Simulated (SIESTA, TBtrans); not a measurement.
# Green-function transport: 9 atomic layers of ZnSe(001), Se-terminated, between Fe(100) leads (relaxed at zero bias, lead layers held), part 3 of 4

Which level of theory is enough for the transmission of 9 atomic layers of ZnSe(001), Se-terminated, between Fe(100) leads (relaxed at zero bias, lead layers held)? The current runs along the third cell vector; the first and last atoms are layers of the leads.

SIESTA 5.4.2 and TBtrans 5.4.2; PBE, numerical atomic orbitals (DZP), PseudoDojo norm-conserving files converted to PSML; other levels are named step by step (the session's first sound run).

So far. Step 3 (Bulk run of the lead): SIESTA lists orbital radii in bohr. The longest on the lead's atoms, 6.58 bohr, is 3.48 Å, so two such orbitals overlap up to 6.96 Å; the nearest atoms of layers two apart are 10.11 Å apart. The projectors of the pseudopotentials let the Hamiltonian reach a little farther than the overlap. Step 4 (Self-consistent junction, 0 V, case PBE, DZP, periodic): This run is periodic; the leads' self-energies come in only at the next step.

## (5) T(E) at 0 V, case PBE, DZP, periodic

This step: PBE, numerical atomic orbitals (DZP), PseudoDojo norm-conserving files converted to PSML; Hamiltonian of the periodic cell between leads' self-energies (TBtrans 5.4.2).

T(E) comes from the Green function of the saved Hamiltonian with both leads attached, energy by energy.

File TBT.fdf:

```
TS.Voltage 0 eV
TBT.HS DEV.TSHS
%block TBT.k
  12 0 0 0.0
  0 12 0 0.0
  0 0 1 0.0
%endblock TBT.k
%block TBT.Contour.line
  from -1.02 eV to 1.02 eV
  delta 0.04 eV
  method mid-rule
%endblock TBT.Contour.line
TBT.T.Bulk true
TBT.DOS.Gf true
TBT.T.Eig 0
TBT.Elecs.Eta 0.0001 eV
%include DEV.fdf
```

The run is started by

```
OMP_NUM_THREADS=1 mpirun -n 4 tbtrans TBT.fdf > periodic.tbt0.out
```

Output:

```text
[set-up: chosen lines alone; mixer, timer, moment and ruler lines and repeats of a warning are left out throughout]
                           *  WELCOME TO TBtrans  *
reinit: Reading from file TBT.fdf
reinit: System Label: DEV
tbt: Number of transport k-points = 74
tbt: Electronic temperature (reference)             =  300.0000 K
tbt: No applied bias
tbt:           >> Electrodes <<
tbt: >> Left
tbt:   Chemical shift                               =    0.000000 eV
tbt:   Electronic temperature                       =  300.000000 K
tbt:   Electrode self-energy imaginary Eta          =  0.1000E-03 eV
tbt: >> Right
tbt:   Chemical shift                               =    0.000000 eV
tbt:   Electronic temperature                       =  300.000000 K
tbt:   Electrode self-energy imaginary Eta          =  0.1000E-03 eV
ts:              >> TBtrans contour <<
 Left principal cell is perfect!
 Right principal cell is perfect!
Region (19): [A]-device
  [ 13 -- 31 ]
  [ 1 -- 12 ]
  [ 13 -- 18 ]
  [ 32 -- 43 ]
  [ 25 -- 31 ]
Region (4): [TRI] device region
tbt: [memory] sum of electrode and sparse: 19.714 MB
tbt: Estimated file size of DEV.TBT_UP.nc: 11.744 MB
[...]
Currents (ensure entire Fermi function window):
Left -> Right, V [V] / I [A]:  0.00000     V /  0.00000     A
Left -> Right, V [V] / P [W]:  0.00000     V /  0.00000     W
[...]
tbt: Estimated file size of DEV.TBT_DN.nc: 11.744 MB
[...]
Currents (ensure entire Fermi function window):
Left -> Right, V [V] / I [A]:  0.00000     V /  0.00000     A
Left -> Right, V [V] / P [W]:  0.00000     V /  0.00000     W
```

Elapsed: 49 min, on 4 MPI ranks of Intel Xeon Platinum 8259CL at 2.50GHz (Skylake/Cascade Lake), shared host; peak memory 0.38 GiB.

Numbers from this step:

```
transmission of spin up   : 0.01953
transmission of spin down : 6.24e-4
open channels, spin up    : 4.037
open channels, spin down  : 1.735
conductance               : 0.01021 G₀
conductance per area      : 4.94e12 S/m²
```

Each spin. Transmission against energy, zero at the Fermi level:

```
energy (eV)      up     down
     -1.000  0.0461   3.2e-4
     -0.960  0.0150   4.0e-4
     -0.880  0.0164   0.0156
     -0.840  0.0153  0.00455
     -0.800  0.0141   0.0185
     -0.720  0.0128   0.0495
     -0.680  0.0124   0.0109
     -0.640  0.0126  0.00430
     -0.560  0.0169  0.00159
     -0.520  0.0178  0.00127
     -0.440  0.0127   9.6e-4
     -0.400  0.0144   9.1e-4
     -0.360  0.0133   9.1e-4
     -0.280  0.0146  0.00196
     -0.240  0.0154  0.00483
     -0.200  0.0154   9.8e-4
     -0.160  0.0249  0.00122
     -0.120  0.0165  0.00170
     -0.080  0.0172   9.9e-4
     -0.040  0.0179   5.0e-4
      0.000  0.0195   6.2e-4
      0.040  0.0200  0.00122
      0.080  0.0214  0.00340
      0.120  0.0223  0.00758
      0.200  0.0276  0.00887
      0.240  0.0398  0.00931
      0.280  0.0320   0.0230
      0.360  0.0288   0.0243
      0.400  0.0318   0.0292
      0.440  0.0347   0.0331
      0.520  0.0421   0.0382
      0.560  0.0493   0.0420
      0.640  0.0553   0.0694
      0.680  0.0581   0.0347
      0.720  0.0612   0.0178
      0.800  0.0681   7.3e-4
      0.840  0.0719  0.00115
      0.880  0.0759   9.9e-4
      0.960  0.0850  0.00666
      1.000  0.0903   0.0402
```

At the mean Fermi level; k in fractions of b1, b2. Transmission by k, spin up, the first 40 of 74 rows:

```
      k1       k2    weight         t
 -0.4167        0   0.01389   0.01159
 -0.3333        0   0.01389   0.01309
   -0.25        0   0.01389  0.007706
 -0.1667        0   0.01389   0.01285
-0.08333        0   0.01389    0.3193
       0        0  0.006944    0.6852
     0.5        0  0.006944   0.01095
 -0.4167  0.08333   0.01389  0.004576
 -0.3333  0.08333   0.01389  0.006452
   -0.25  0.08333   0.01389  0.004335
 -0.1667  0.08333   0.01389   5.27e-4
-0.08333  0.08333   0.01389    0.1038
       0  0.08333   0.01389    0.3189
 0.08333  0.08333   0.01389    0.1038
  0.1667  0.08333   0.01389   5.27e-4
    0.25  0.08333   0.01389  0.004335
  0.3333  0.08333   0.01389  0.006452
  0.4167  0.08333   0.01389  0.004576
     0.5  0.08333   0.01389  0.005131
 -0.4167   0.1667   0.01389   1.54e-4
 -0.3333   0.1667   0.01389   4.79e-4
   -0.25   0.1667   0.01389   8.79e-4
 -0.1667   0.1667   0.01389   8.70e-4
-0.08333   0.1667   0.01389   6.42e-4
       0   0.1667   0.01389  0.005624
 0.08333   0.1667   0.01389   6.42e-4
  0.1667   0.1667   0.01389   8.70e-4
    0.25   0.1667   0.01389   8.79e-4
  0.3333   0.1667   0.01389   4.79e-4
  0.4167   0.1667   0.01389   1.54e-4
     0.5   0.1667   0.01389   2.36e-4
 -0.4167     0.25   0.01389   1.26e-4
 -0.3333     0.25   0.01389   1.10e-4
   -0.25     0.25   0.01389   3.90e-5
 -0.1667     0.25   0.01389   8.75e-4
-0.08333     0.25   0.01389  0.004326
       0     0.25   0.01389  0.007829
 0.08333     0.25   0.01389  0.004326
  0.1667     0.25   0.01389   8.75e-4
    0.25     0.25   0.01389   3.90e-5
```

Mulliken DOS an atom, spin up over height of the atomic layer and energy from the Fermi level.

Ten even steps from '0' (0.01 states/eV) to '9' (2.77 states/eV), each cell a mean:
```
00000000000000
00000000000000
00000000000000
00000000000000
00000000000000
00000000000000
00000000000000
00000000000000
00000000000001
10000000000001
10000000000012
10000000000012
20000000000013
20000000000023
21000000000123
31000000000123
31000000000123
31000000000133
31000000000133
31000000000133
41000000000146
82100000001289
```
Columns: height of the atomic layer (Å) from 9.17 to 28.4 (not evenly spaced); rows upwards: energy from the Fermi level (eV) from -1 to 1.

At the mean Fermi level; k in fractions of b1, b2. Transmission by k, spin down, the first 40 of 74 rows:

```
      k1       k2    weight         t
 -0.4167        0   0.01389   1.15e-6
 -0.3333        0   0.01389   8.87e-5
   -0.25        0   0.01389   7.53e-5
 -0.1667        0   0.01389  0.001573
-0.08333        0   0.01389   0.01359
       0        0  0.006944   2.07e-5
     0.5        0  0.006944   5.32e-4
 -0.4167  0.08333   0.01389   5.46e-4
 -0.3333  0.08333   0.01389   2.57e-4
   -0.25  0.08333   0.01389   1.26e-5
 -0.1667  0.08333   0.01389   3.81e-5
-0.08333  0.08333   0.01389   4.38e-4
       0  0.08333   0.01389   0.01326
 0.08333  0.08333   0.01389   4.38e-4
  0.1667  0.08333   0.01389   3.81e-5
    0.25  0.08333   0.01389   1.26e-5
  0.3333  0.08333   0.01389   2.57e-4
  0.4167  0.08333   0.01389   5.46e-4
     0.5  0.08333   0.01389   2.80e-6
 -0.4167   0.1667   0.01389   2.60e-4
 -0.3333   0.1667   0.01389   2.44e-4
   -0.25   0.1667   0.01389   1.30e-5
 -0.1667   0.1667   0.01389   5.76e-7
-0.08333   0.1667   0.01389   3.80e-5
       0   0.1667   0.01389  0.001551
 0.08333   0.1667   0.01389   3.80e-5
  0.1667   0.1667   0.01389   5.76e-7
    0.25   0.1667   0.01389   1.30e-5
  0.3333   0.1667   0.01389   2.44e-4
  0.4167   0.1667   0.01389   2.60e-4
     0.5   0.1667   0.01389   7.46e-5
 -0.4167     0.25   0.01389   5.27e-5
 -0.3333     0.25   0.01389   3.92e-6
   -0.25     0.25   0.01389   2.99e-9
 -0.1667     0.25   0.01389   1.38e-5
-0.08333     0.25   0.01389   1.36e-5
       0     0.25   0.01389   9.41e-5
 0.08333     0.25   0.01389   1.36e-5
  0.1667     0.25   0.01389   1.38e-5
    0.25     0.25   0.01389   2.99e-9
```

Mulliken DOS an atom, spin down over height of the atomic layer and energy from the Fermi level.

Ten even steps from '0' (0.00 states/eV) to '9' (2.20 states/eV), each cell a mean:
```
23000000000322
12000000000212
02000000000201
02000000000201
03000000000301
03000000000201
02000000000301
03000000000300
14000000000911
17000000000821
16000000000610
14000000000310
23000000000321
23000000000322
22000000000223
22000000000223
32000000000333
33000000000334
34000000000444
44000000000445
44000000000445
43000000000345
```
Columns: height of the atomic layer (Å) from 9.17 to 28.4 (not evenly spaced); rows upwards: energy from the Fermi level (eV) from -1 to 1.

Each spin. Table of open channels of the lead by energy, zero at the Fermi level:

```
energy (eV)    up  down
     -1.000  5.36  4.30
     -0.960  5.45  4.46
     -0.880  5.33  5.26
     -0.840  5.25  5.15
     -0.800  5.14  5.37
     -0.720  4.79  5.26
     -0.680  4.73  5.29
     -0.640  4.62  4.96
     -0.560  4.70  4.62
     -0.520  4.62  4.15
     -0.440  4.48  4.02
     -0.400  4.62  3.68
     -0.360  4.62  3.49
     -0.280  4.37  2.77
     -0.240  4.23  2.40
     -0.200  4.18  2.15
     -0.120  4.20  1.93
     -0.080  4.48  1.85
     -0.040  4.15  1.73
      0.000  4.04  1.73
      0.040  3.92  1.73
      0.080  3.73  1.68
      0.120  3.10  1.73
      0.200  2.66  1.57
      0.240  2.46  1.57
      0.280  2.27  1.54
      0.360  2.01  1.57
      0.400  1.98  1.73
      0.440  1.98  1.79
      0.520  2.08  1.91
      0.560  2.13  1.97
      0.640  2.13  2.00
      0.680  2.13  2.14
      0.720  2.19  2.19
      0.800  2.19  2.52
      0.840  2.21  2.80
      0.880  2.27  3.16
      0.960  2.27  3.41
      1.000  2.27  3.75
```

Each spin; device region. The density of states by energy, zero at the Fermi level; read off at these points; values in states/eV:

```
energy (eV)    up  down
     -1.000  21.1  9.42
     -0.920  15.0  9.77
     -0.880  10.6  12.1
     -0.800  8.38  11.1
     -0.720  7.82  11.2
     -0.640  7.72  9.17
     -0.600  7.67  8.25
     -0.520  7.33  7.58
     -0.440  6.98  6.33
     -0.360  6.55  6.04
     -0.320  6.31  6.17
     -0.240  6.19  6.78
     -0.160  5.75  7.03
     -0.120  5.24  7.17
     -0.040  4.62  4.84
      0.000  4.47  7.03
      0.040  4.09  9.06
      0.120  2.89  12.2
      0.160  2.52  8.87
      0.240  2.57  6.57
      0.320  1.79  4.03
      0.360  1.72  3.70
      0.440  1.69  3.05
      0.520  1.76  4.30
      0.600  1.76  6.65
      0.640  1.79  4.33
      0.720  1.71  3.27
      0.800  1.71  3.34
      0.880  1.79  4.68
      0.920  1.79  5.50
      1.000  1.79  7.85
```

The conductance is 0.0102 G0. By hand: With G0 = 2e²/h = 77.48 µS, G = 0.0102 × 77.48 µS = 0.791 µS, a resistance of 1.26 MΩ a cell. Per area that is a resistance of 0.202 Ω µm². The largest transmission for spin up lies at normal incidence, 0.69. The largest transmission for spin down lies at k = (-0.08, 0.00), 0.014.

## (6) Self-consistent junction, 0 V, case basis SZP

This step: PBE, numerical atomic orbitals (SZP), PseudoDojo norm-conserving files converted to PSML; periodic run of the junction (SIESTA 5.4.2).

Changed here: basis SZP. A smaller basis is cheaper as a rule and a larger one more complete; the conductance shows what that is worth. The electrode was run again at this level first.

File DEV.fdf:

```
SystemLabel DEV
NumberOfAtoms 43
NumberOfSpecies 3
%block ChemicalSpeciesLabel
  1 26 Fe
  2 34 Se
  3 30 Zn
%endblock ChemicalSpeciesLabel
LatticeConstant 1.0 Ang
%block LatticeVectors
  4.002224 0.000000 0.000000
  0.000000 4.002224 0.000000
  0.000000 0.000000 37.583970
%endblock LatticeVectors
AtomicCoordinatesFormat Ang
%block AtomicCoordinatesAndAtomicSpecies
  0.000000 0.000000 0.707500 1
  2.001112 2.001112 0.707500 1
  2.001112 0.000000 2.122500 1
  0.000000 2.001112 2.122500 1
  0.000000 0.000000 3.537500 1
  2.001112 2.001112 3.537500 1
  2.001112 0.000000 4.952500 1
  0.000000 2.001112 4.952500 1
  0.000000 0.000000 6.367500 1
  2.001112 2.001112 6.367500 1
  2.001112 0.000000 7.782500 1
  0.000000 2.001112 7.782500 1
  -0.000000 -0.000000 9.161392 1
  2.001112 2.001112 9.172107 1
  2.001112 -0.000000 10.553840 1
  0.000000 2.001112 10.635378 1
  -0.000000 0.000000 12.293785 2
  2.001112 0.000000 13.803257 3
  2.001112 2.001112 15.209587 2
  0.000000 2.001112 16.645211 3
  0.000000 -0.000000 18.083360 2
  2.001112 0.000000 19.522650 3
  2.001112 2.001112 20.959027 2
  -0.000000 2.001112 22.365798 3
  0.000000 0.000000 23.877209 2
  2.001112 0.000000 25.544329 1
  -0.000000 2.001112 25.628856 1
  0.000000 0.000000 27.022360 1
  2.001112 2.001112 27.014177 1
  2.001112 0.000000 28.410530 1
  0.000000 2.001112 28.411640 1
  0.000000 0.000000 29.801470 1
  2.001112 2.001112 29.801470 1
  2.001112 0.000000 31.216470 1
  0.000000 2.001112 31.216470 1
  0.000000 0.000000 32.631470 1
  2.001112 2.001112 32.631470 1
  2.001112 0.000000 34.046470 1
  0.000000 2.001112 34.046470 1
  0.000000 0.000000 35.461470 1
  2.001112 2.001112 35.461470 1
  2.001112 0.000000 36.876470 1
  0.000000 2.001112 36.876470 1
%endblock AtomicCoordinatesAndAtomicSpecies
%block DM.InitSpin
  1 2.50
  2 2.50
  3 2.50
  4 2.50
  5 2.50
  6 2.50
  7 2.50
  8 2.50
  9 2.50
  10 2.50
  11 2.50
  12 2.50
  13 2.50
  14 2.50
  15 2.50
  16 2.50
  26 2.50
  27 2.50
  28 2.50
  29 2.50
  30 2.50
  31 2.50
  32 2.50
  33 2.50
  34 2.50
  35 2.50
  36 2.50
  37 2.50
  38 2.50
  39 2.50
  40 2.50
  41 2.50
  42 2.50
  43 2.50
%endblock DM.InitSpin
XC.Functional GGA
XC.Authors PBE
PAO.BasisSize SZP
PAO.EnergyShift 0.01 Ry
PAO.SplitNorm 0.15
Mesh.Cutoff 300 Ry
ElectronicTemperature 300 K
Spin polarized
MaxSCFIterations 200
SCF.MustConverge true
SCF.DM.Tolerance 0.0001
SCF.H.Tolerance 0.001 eV
SCF.Mixer.Method Pulay
SCF.Mixer.Weight 0.05
SCF.Mixer.History 10
WriteMullikenPop 1
%block kgrid.MonkhorstPack
  6 0 0 0.0
  0 6 0 0.0
  0 0 2 0.0
%endblock kgrid.MonkhorstPack
%block TS.Elecs
  Left
  Right
%endblock TS.Elecs
%block TS.Elec.Left
  HS ELEC.TSHS
  DM-init bulk
  chemical-potential Left
  semi-inf-direction -A3
  electrode-position 1
  bulk true
  Eta 0.0001 eV
  Out-of-core true
  tbt.Out-of-core false
%endblock TS.Elec.Left
%block TS.Elec.Right
  HS ELEC.TSHS
  DM-init bulk
  chemical-potential Right
  semi-inf-direction +A3
  electrode-position end -1
  bulk true
  Eta 0.0001 eV
  Out-of-core true
  tbt.Out-of-core false
%endblock TS.Elec.Right
%block TS.ChemPots
  Left
  Right
%endblock TS.ChemPots
%block TS.ChemPot.Left
  mu V/2
  contour.eq
    begin
      C-Left
      T-Left
    end
%endblock TS.ChemPot.Left
%block TS.Contour.C-Left
  part circle
  from -150.0 eV + V/2 to -10 kT + V/2
  points 40
  method g-legendre
%endblock TS.Contour.C-Left
%block TS.Contour.T-Left
  part tail
  from prev to inf
  points 10
  method g-fermi
%endblock TS.Contour.T-Left
%block TS.ChemPot.Right
  mu -V/2
  contour.eq
    begin
      C-Right
      T-Right
    end
%endblock TS.ChemPot.Right
%block TS.Contour.C-Right
  part circle
  from -150.0 eV - V/2 to -10 kT - V/2
  points 40
  method g-legendre
%endblock TS.Contour.C-Right
%block TS.Contour.T-Right
  part tail
  from prev to inf
  points 10
  method g-fermi
%endblock TS.Contour.T-Right
TS.Elecs.Neglect.Principal true
TS.Contours.Eq.Pole 2.5 eV
%block TS.Contours.nEq
  neq
%endblock TS.Contours.nEq
%block TS.Contour.nEq.neq
  part line
  from -|V|/2 - 5 kT to |V|/2 + 5 kT
  delta 0.02 eV
  method mid-rule
%endblock TS.Contour.nEq.neq
Diag.ParallelOverK true
SaveElectrostaticPotential true
DM.UseSaveDM true
SolutionMethod diagon
TS.HS.Save true
```

The run is started by

```
OMP_NUM_THREADS=1 mpirun -n 4 siesta DEV.fdf > szp.scf0.out
```

Output:

```text
[...]
initatomlists: Number of atoms, orbitals, and projectors:     43   564   774
siesta: k-grid: Number of k-points = 46
Attempting to read DM from file... Failed...
InitMesh: MESH = 48 x 48 x 400 = 921600
[...]
iscf     Eharris(eV)        E_KS(eV)     FreeEng(eV)     dDmax    Ef(eV) dHmax(eV)
[...]
scf:   59  -155141.553609  -155141.553605  -155141.638200  0.000029 -3.055525  0.001138
   scf:   60  -155141.553618  -155141.553612  -155141.638201  0.000046 -3.055536  0.001299
   scf:   61  -155141.553625  -155141.553618  -155141.638202  0.000055 -3.055541  0.001111
   scf:   62  -155141.553620  -155141.553619  -155141.638202  0.000014 -3.055543  0.000808
[...]
SCF Convergence by DM+H criterion
max |DM_out - DM_in|         :     0.0000136523
max |H_out - H_in|      (eV) :     0.0008077548
SCF cycle converged after 62 iterations
siesta:         Total = -155141.553619
siesta:         Fermi =      -3.055543
Job completed
```

Elapsed: 31 min, on 4 MPI ranks; peak memory 1.5 GiB.

This step gave:

| Item | Value |
| --- | --- |
| free energy | -155141.6382 eV |
| Fermi energy | -3.056 eV |
| orbitals | 564 |

Mulliken moment by element, in μB:

```
element  atoms  mean  spread (r.m.s.)  least  largest
     Fe     34  2.26             0.26   2.10     2.97
     Se      5  0.02             0.01   0.00     0.04
     Zn      4  0.01             0.01   0.00     0.03
```

The atoms farthest from the mean of their element:

```
atom        x, y, z (Å)  Mulliken moment (μB)
Fe26  2.00, 0.00, 25.54                  2.97
Fe16  0.00, 2.00, 10.64                  2.96
Fe27  0.00, 2.00, 25.63                  2.91
Fe15  2.00, 0.00, 10.55                  2.90
 Fe3   2.00, 0.00, 2.12                  2.10
Fe33  2.00, 2.00, 29.80                  2.10
Fe39  0.00, 2.00, 34.05                  2.11
Fe31  0.00, 2.00, 28.41                  2.11
```

The largest force on an atom between the electrode layers is 0.57 eV/Å.

(Part 3 of 4 ends here.)

[Logs are printed without paths, hosts, clocks, repeated set-up lines and the standing remarks that a program may print on its own settings, such as how far it seeks lower states.]

[Hosts, paths, dates, database ids (printed as entryN), source tags and the programs' standing remarks are cut or masked in the printed files.]

[The hand estimate by Mott's formula is printed only where it lies within 25 % of the full integral.]
